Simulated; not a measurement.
# Calculated records

```xyz
18
Lattice="3.083 0.000 0.000 0.000 4.360 0.000 0.000 0.000 26.632" Properties=species:S:1:pos:R:3 subject="The (110) face of zinc-blende SiC (18-atom slab): surface electronic structure" method="DFT, PBEsol, plane-wave PAW, scalar-relativistic; PAW set soft_1" program="unnamed code" settings_of_one_run="cutoff 420 eV, 8×6×1 k-mesh, Fermi-Dirac occupations, smearing width 0.02 eV, photon energies (21.2, 150, 1253.6, 1486.7, 5950) eV, gaussian fwhm 0.35 eV, lorentzian fwhm at zero 0.1 eV, sample temperature 20 K, light unpolarised, analyser angle 45 deg from the beam (unpolarised) or the polarisation (linear), emission gaussian fwhm 0.5 eV, DOS method Gaussian, spectral half width 0.1 eV, supercell matrix ([1, 0, 0], [0, 1, 0], [0, 0, 1]), primitive lattice ([3.082986, 0.0, 0.0], [0.0, 4.36, 0.0], [0.0, 0.0, 26.631942]) Å, paw, PAW set soft 1" cost="2 runs, 3.3 min in all on 4 threads of Intel Xeon at 2.50GHz (Skylake/Cascade Lake), shared host (the runs of this entry)" notes="The program’s warnings: xc potential rough in thin density. The affinity uses the Kohn–Sham gap, which is too small, so the true affinity is lower and the true ionisation potential usually higher." ionisation_potential="5.51 eV" electron_affinity_kohn_sham="5.32 eV"
C     1.541    1.066   19.471
Si    0.000    0.215   19.227
Si    1.541    2.180   17.989
C     0.000    3.244   17.950
Si    0.000    0.013   16.385
C     1.541    1.104   16.401
Si    1.541    2.180   14.857
C     0.000    3.270   14.857
Si    0.000    0.000   13.316
C     1.541    1.090   13.316
Si    1.541    2.180   11.774
C     0.000    3.270   11.774
Si    0.000    0.013   10.247
C     1.541    1.104   10.231
Si    1.541    2.180    8.643
C     0.000    3.244    8.682
Si    0.000    0.215    7.405
C     1.541    1.066    7.161
```

[Logs are printed without paths, hosts, clocks, repeated set-up lines and the standing remarks that a program may print on its own settings, such as how far it seeks lower states.]

[Hosts, paths, dates, database ids (printed as entryN), source tags and the programs' standing remarks are cut or masked in the printed files.]

[Maps of the electrostatic potential energy from the program leave out the sawtooth potential of an applied field or a dipole correction, so their vacuum need not be flat; work functions include it.]
